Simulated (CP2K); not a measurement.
# NEXAFS of 2-methylpyrrole from linear-response TDDFT

Where do the core excitations of 2-methylpyrrole lie (C K edge), and which settings decide that?

Program: CP2K 2026.2. Level of theory: linear-response TDDFT with core-valence separation, all-electron GAPW. Results are calculated unless marked as measured.

Most raw output is cut from this account.

### 1. The structure

Bond lengths: C1–C2 1.483 Å, C2–C3 1.381 Å, C3–C4 1.415 Å, C4–C5 1.376 Å, C2–N6 1.374 Å, C5–N6 1.370 Å, C1–H7 1.095 Å, C1–H8 1.095 Å, C1–H9 1.095 Å, C3–H10 1.083 Å, C4–H11 1.082 Å, C5–H12 1.082 Å, N6–H13 1.012 Å. Angles: C1–C2–C3 130.9°, C1–C2–N6 121.7°, C3–C2–N6 107.4°, C2–C1–H7 110.6°, C2–C1–H8 111.0°, C2–C1–H9 110.6°, H7–C1–H8 108.0°, H7–C1–H9 108.5°, H8–C1–H9 108.0°, C2–C3–C4 107.7°, C2–C3–H10 125.8°, C4–C3–H10 126.6°, C3–C4–C5 107.3°, C3–C4–H11 126.9°.

### 2. Geometry

The start structure is a rough guess, built from the bonding pattern.

Input file run.inp:

```
&GLOBAL
  PROJECT mol
  RUN_TYPE GEO_OPT
  PRINT_LEVEL LOW
  PREFERRED_DIAG_LIBRARY SCALAPACK
&END GLOBAL
&MOTION
  &GEO_OPT
    OPTIMIZER BFGS
    MAX_ITER 60
    MAX_FORCE 6.0E-4
    MAX_DR 6.0E-3
    RMS_DR 3.0E-3
  &END GEO_OPT
&END MOTION
&FORCE_EVAL
  &DFT
    BASIS_SET_FILE_NAME BASIS_MOLOPT_UZH
    POTENTIAL_FILE_NAME POTENTIAL_UZH
    CHARGE 0
    &MGRID
      CUTOFF 320
      REL_CUTOFF 40
    &END MGRID
    &SCF
      EPS_SCF 1.0E-6
      MAX_SCF 60
    &END SCF
    &XC
      &XC_FUNCTIONAL PBE
      &END XC_FUNCTIONAL
    &END XC
  &END DFT
  &SUBSYS
    &CELL
      ABC 12 12 12
      PERIODIC XYZ
    &END CELL
    &TOPOLOGY
      &CENTER_COORDINATES
      &END CENTER_COORDINATES
    &END TOPOLOGY
    &COORD
      C     1.639600   -0.490400    0.881100
      C     0.401000   -0.141300    0.143600
      C     0.038200   -0.364200   -1.169600
      C    -1.257100    0.174800   -1.354300
      C    -1.651800    0.712500   -0.150800
      N    -0.640500    0.516700    0.752600
      H     2.126500    0.412100    1.264100
      H     2.350800   -1.009300    0.230400
      H     1.411600   -1.147500    1.726400
      H     0.642400   -0.862800   -1.916900
      H    -1.838400    0.170700   -2.267100
      H    -2.563400    1.216700    0.140200
      H    -0.658900    0.812000    1.720200
    &END COORD
    &KIND C
      BASIS_SET TZV2P-MOLOPT-PBE-GTH-q4
      POTENTIAL GTH-PBE-q4
    &END KIND
    &KIND N
      BASIS_SET TZV2P-MOLOPT-PBE-GTH-q5
      POTENTIAL GTH-PBE-q5
    &END KIND
    &KIND H
      BASIS_SET TZV2P-MOLOPT-PBE-GTH-q1
      POTENTIAL GTH-PBE-q1
    &END KIND
  &END SUBSYS
&END FORCE_EVAL
```

On the command line:

```sh
OMP_NUM_THREADS=2 cp2k.psmp -i run.inp -o run.out
```

Elapsed: 3.1 min, on 2 threads of Arm Neoverse V2, shared host; peak memory 1 GiB; 5.3 min of CPU time.

The optimisation converged. Bond lengths (Å): C1–C2 1.494, C2–C3 1.387, C2–N6 1.382, C3–C4 1.427, C4–C5 1.382, C5–N6 1.383, C–H 1.084 to 1.101, N–H 1.013.

### 3. C K edge, PBEh(45%), aug-cc-pVDZ

One atom of each bonding pattern is excited: C1 (bonded to C and 3 H), C2 (bonded to 2 C and N), C3 (bonded to 2 C and H), C4 (bonded to 2 C and H) and C5 (bonded to C, N and H).

Input file run.inp:

```
&GLOBAL
  PROJECT mol
  RUN_TYPE ENERGY
  PRINT_LEVEL LOW
  PREFERRED_DIAG_LIBRARY SCALAPACK
&END GLOBAL
&FORCE_EVAL
  &DFT
    BASIS_SET_FILE_NAME EMSL_BASIS_SETS
    POTENTIAL_FILE_NAME POTENTIAL
    AUTO_BASIS RI_XAS MEDIUM
    CHARGE 0
    &MGRID
      CUTOFF 300
      REL_CUTOFF 50
      NGRIDS 5
    &END MGRID
    &QS
      METHOD GAPW
    &END QS
    &POISSON
      PERIODIC NONE
      PSOLVER WAVELET
    &END POISSON
    &SCF
      SCF_GUESS ATOMIC
      EPS_SCF 1.0E-07
      MAX_SCF 60
    &END SCF
    &XC
      &XC_FUNCTIONAL
        &HYB_GGA_XC_PBEH
          _BETA 0.45
        &END HYB_GGA_XC_PBEH
      &END XC_FUNCTIONAL
      &HF
        FRACTION 0.45
        &MEMORY
          MAX_MEMORY 4800
        &END MEMORY
      &END HF
    &END XC
    &XAS_TDP
      &DONOR_STATES
        DEFINE_EXCITED BY_INDEX
        ATOM_LIST 1 2 3 4 5
        STATE_TYPES 1s 1s 1s 1s 1s
        N_SEARCH 6
        LOCALIZE
      &END DONOR_STATES
      TAMM_DANCOFF T
      N_EXCITED 30
      GRID C 150 200
      &KERNEL
        RI_REGION 3
        &XC_FUNCTIONAL
          &HYB_GGA_XC_PBEH
            _BETA 0.45
          &END HYB_GGA_XC_PBEH
        &END XC_FUNCTIONAL
        &EXACT_EXCHANGE
          FRACTION 0.45
        &END EXACT_EXCHANGE
      &END KERNEL
    &END XAS_TDP
    &LOCALIZE
    &END LOCALIZE
  &END DFT
  &SUBSYS
    &CELL
      ABC 13 13 13
      PERIODIC NONE
    &END CELL
    &TOPOLOGY
      &CENTER_COORDINATES
      &END CENTER_COORDINATES
    &END TOPOLOGY
    &COORD
      C     1.651343   -0.481259    0.895840
      C     0.405330   -0.137476    0.147331
      C     0.040272   -0.363052   -1.171511
      C    -1.269558    0.169738   -1.366131
      C    -1.678539    0.710357   -0.161777
      N    -0.654493    0.516427    0.746558
      H     2.163678    0.412102    1.286147
      H     2.352001   -0.998689    0.229907
      H     1.453316   -1.148097    1.749844
      H     0.655884   -0.863988   -1.911644
      H    -1.847368    0.161019   -2.284156
      H    -2.595913    1.210894    0.124824
      H    -0.675951    0.812023    1.714767
    &END COORD
    &KIND C
      BASIS_SET aug-cc-pVDZ
      POTENTIAL ALL
    &END KIND
    &KIND N
      BASIS_SET aug-cc-pVDZ
      POTENTIAL ALL
    &END KIND
    &KIND H
      BASIS_SET aug-cc-pVDZ
      POTENTIAL ALL
    &END KIND
  &END SUBSYS
&END FORCE_EVAL
```

Run time: 95 s. Hardware: 2 threads; peak memory 2.1 GiB.

201 basis functions. The leading line of an atom is its first one with 35 % of the strongest within 2.5 eV of its lowest line over the strength cut. The first lines with a strength over 0.0015, states within 0.01 eV together:

```csv
atom,energy (eV),states,"strength, one atom"
C1 (bonded to C and 3 H),283.82,1,0.0049
,284.26,1,0.0139
,284.64,1,0.0183
,284.99,1,0.0037
,285.30,1,0.0048
,285.52,1,0.0029
,286.30,1,0.0054
C2 (bonded to 2 C and N),282.84,1,0.0542
,285.54,1,0.0023
,286.18,1,0.0033
,286.29,1,0.0020
,287.04,1,0.0039
,287.25,1,0.0034
,287.78,1,0.0088
C3 (bonded to 2 C and H),282.33,1,0.0471
,283.67,1,0.0056
,284.11,1,0.0046
,284.21,1,0.0047
,284.85,1,0.0022
,284.90,1,0.0020
,285.70,1,0.0017
C4 (bonded to 2 C and H),282.20,1,0.0489
,283.75,1,0.0065
,284.25,1,0.0026
,284.31,1,0.0041
,285.37,1,0.0029
,285.73,1,0.0022
,286.34,1,0.0078
"C5 (bonded to C, N and H)",282.67,1,0.0514
,284.36,1,0.0096
,285.18,1,0.0028
,286.15,2,0.0049
,286.35,1,0.0026
,286.98,1,0.0031
,287.08,1,0.0081
```

On this uncorrected scale the thresholds (GW2X ionisation energy less its shift, from the run below) lie at C1 286.0, C2 286.6, C3 285.2, C4 285.3 and C5 286.3 eV; lines above them are discretised continuum.

Broadened with Gaussians of full width 0.5 eV, alike atoms added (oscillator strength per eV; rows of zeros left out):

```csv
E (eV),sum,C1,C2,C3
281.75,0.011,0.000,0.000,0.002
282.00,0.085,0.000,0.000,0.027
282.25,0.189,0.000,0.002,0.083
282.50,0.197,0.000,0.028,0.064
282.75,0.198,0.000,0.093,0.012
283.00,0.106,0.000,0.077,0.001
283.25,0.021,0.000,0.016,0.002
283.50,0.018,0.003,0.001,0.008
283.75,0.036,0.010,0.000,0.013
284.00,0.051,0.019,0.000,0.016
284.25,0.079,0.033,0.000,0.016
284.50,0.071,0.042,0.000,0.007
284.75,0.050,0.036,0.001,0.007
285.00,0.034,0.019,0.001,0.007
285.25,0.032,0.015,0.002,0.003
285.50,0.030,0.012,0.005,0.004
285.75,0.029,0.005,0.006,0.009
286.00,0.045,0.007,0.008,0.014
286.25,0.072,0.018,0.012,0.014
286.50,0.065,0.023,0.007,0.012
286.75,0.062,0.026,0.005,0.010
287.00,0.097,0.040,0.011,0.010
287.25,0.117,0.053,0.013,0.017
287.50,0.100,0.042,0.013,0.020
287.75,0.064,0.012,0.022,0.013
288.00,0.061,0.006,0.021,0.012
288.25,0.089,0.016,0.025,0.006
288.50,0.111,0.027,0.029,0.002
288.75,0.118,0.034,0.022,0.009
289.00,0.101,0.022,0.018,0.020
```

### 4. GW2X correction, C K edge

Changed: GW2X switched on. The orbitals of the earlier run with this functional and basis are copied in, so most of the SCF is skipped.

Changes to run.inp since step 3:

```diff
@@ -25,3 +25,3 @@
     &SCF
-      SCF_GUESS ATOMIC
+      SCF_GUESS RESTART
       EPS_SCF 1.0E-07
@@ -64,2 +64,4 @@
       &END KERNEL
+      &GW2X
+      &END GW2X
     &END XAS_TDP
```

It took 45 s on 2 threads; peak memory 2.2 GiB.

The closing ENERGY line (-247.868 Ha) differs from the SCF total energy (-249.251 Ha); it is printed after the GW2X step and isn't used here.

Against PBEh(45%) in aug-cc-pVDZ, the leading lines move by +6.35 eV (C1, to 290.61), +5.37 eV (C2, to 288.21), +5.76 eV (C3, to 288.09), +5.81 eV (C4, to 288.01) and +5.65 eV (C5, to 288.32).

```csv
atom,GW2X shift (eV),core ionisation energy (eV),leading line (eV),term value (eV)
C1,6.35,292.30,290.61,1.69
C2,5.36,291.93,288.21,3.72
C3,5.77,291.01,288.09,2.92
C4,5.80,291.12,288.01,3.11
C5,5.65,291.96,288.32,3.64
```

### 5. Another basis, C K edge

Changed: basis from aug-cc-pVDZ to pc-2.

Changes to run.inp since step 3:

```diff
@@ -93,3 +93,3 @@
     &KIND C
-      BASIS_SET aug-cc-pVDZ
+      BASIS_SET pc-2
       POTENTIAL ALL
@@ -97,3 +97,3 @@
     &KIND N
-      BASIS_SET aug-cc-pVDZ
+      BASIS_SET pc-2
       POTENTIAL ALL
@@ -101,3 +101,3 @@
     &KIND H
-      BASIS_SET aug-cc-pVDZ
+      BASIS_SET pc-2
       POTENTIAL ALL
```

Wall time 2.3 min (2 threads); peak memory 3.7 GiB.

Against PBEh(45%) in aug-cc-pVDZ, the leading lines move by -0.19 eV (C1, to 284.07), -0.27 eV (C2, to 282.57), -0.29 eV (C3, to 282.04), -0.29 eV (C4, to 281.91) and -0.28 eV (C5, to 282.39). The next line of C1 over the strength cut lies 0.62 eV higher, against 0.38.

```csv
atom,energy (eV),states,"strength, one atom"
C1 (bonded to C and 3 H),283.87,1,0.0073
,284.07,1,0.0141
,284.69,1,0.0333
,285.49,1,0.0217
C2 (bonded to 2 C and N),282.57,1,0.0572
,285.83,1,0.0061
,286.05,1,0.0018
,286.34,1,0.0031
C3 (bonded to 2 C and H),282.04,1,0.0494
,283.80,1,0.0117
,283.87,1,0.0048
,284.60,1,0.0070
C4 (bonded to 2 C and H),281.91,1,0.0512
,283.90,1,0.0131
,284.10,1,0.0046
,284.60,1,0.0032
"C5 (bonded to C, N and H)",282.39,1,0.0539
,284.42,1,0.0155
,285.43,1,0.0052
,286.84,1,0.0038
```

### 6. A changed run, C K edge

In this try the input is made faulty on purpose, to show what that does.

Changes to run.inp since step 3:

```diff
@@ -70,3 +70,3 @@
     &CELL
-      ABC 13 13 13
+      ABC 7 7 7
       PERIODIC NONE
```

Elapsed: 88 s, on 2 threads; peak memory 1.5 GiB.

The input has a fault: the box is far too small for the diffuse states. Against PBEh(45%) in aug-cc-pVDZ, the leading line moves by +0.02 eV, to 282.35 eV. For C1, C2, C4 and C5 the rule picks another line of the list in the two runs, so no shift is given. The next line of C3 over the strength cut lies 1.59 eV higher, against 1.34.

```csv
atom,energy (eV),states,"strength, one atom"
C1 (bonded to C and 3 H),284.05,1,0.0107
,284.23,1,0.0080
,284.89,1,0.0073
,285.32,1,0.0044
C2 (bonded to 2 C and N),281.71,1,0.0063
,282.96,1,0.0378
,283.06,1,0.0102
,285.42,1,0.0017
C3 (bonded to 2 C and H),282.35,1,0.0460
,283.94,1,0.0023
,283.97,1,0.0062
,284.30,1,0.0016
C4 (bonded to 2 C and H),280.15,1,0.0030
,281.97,1,0.0019
,282.30,1,0.0430
,284.27,1,0.0083
"C5 (bonded to C, N and H)",280.96,1,0.0046
,282.71,1,0.0369
,282.81,1,0.0119
,284.94,1,0.0027
```

### 7. The C K edge level by level

```csv
level,exact exchange (%),C1 (eV),C2 (eV),C3 (eV),C4 (eV),C5 (eV)
PBEh(45%),45,284.26*,282.84,282.33,282.20,282.67
PBEh(45%) + GW2X,45,290.61*,288.21,288.09,288.01,288.32
```

Leading lines; a star marks one with a weaker line over the strength cut below it.

### 8. Results

```yaml
c_1s_ionisation_energy_pbeh_45_gw2x: C1 292.30, C2 291.93, C3 291.01, C4 291.12 and C5 291.96 eV
c_k_edge_leading_lines_pbeh_45_gw2x: C1 290.61 eV, C2 288.21 eV, C3 288.09 eV, C4 288.01 eV and C5 288.32 eV
```

At PBEh(45%) + GW2X the leading lines run from C4 (bonded to 2 C and H) to C1 (bonded to C and 3 H) over 2.60 eV. Not shown: PBE at the C K edge, which gave a spurious low root or one that runs against the share of exact exchange. Lines are vertical, at one geometry, with no vibrational structure. GW2X ionisation energies and lines can be off by 1 to 2 eV either way, and a good line position may hide errors that cancel. These values hold no scalar relativity, about 0.1 eV for C 1s. Rydberg lines, and the discretised continuum above threshold, depend on the basis and the box.

[Logs are printed without paths, hosts, clocks, repeated set-up lines and the standing remarks that a program may print on its own settings, such as how far it seeks lower states.]

[Hosts, paths, dates, database ids (printed as entryN), source tags and the programs' standing remarks are cut or masked in the printed files.]
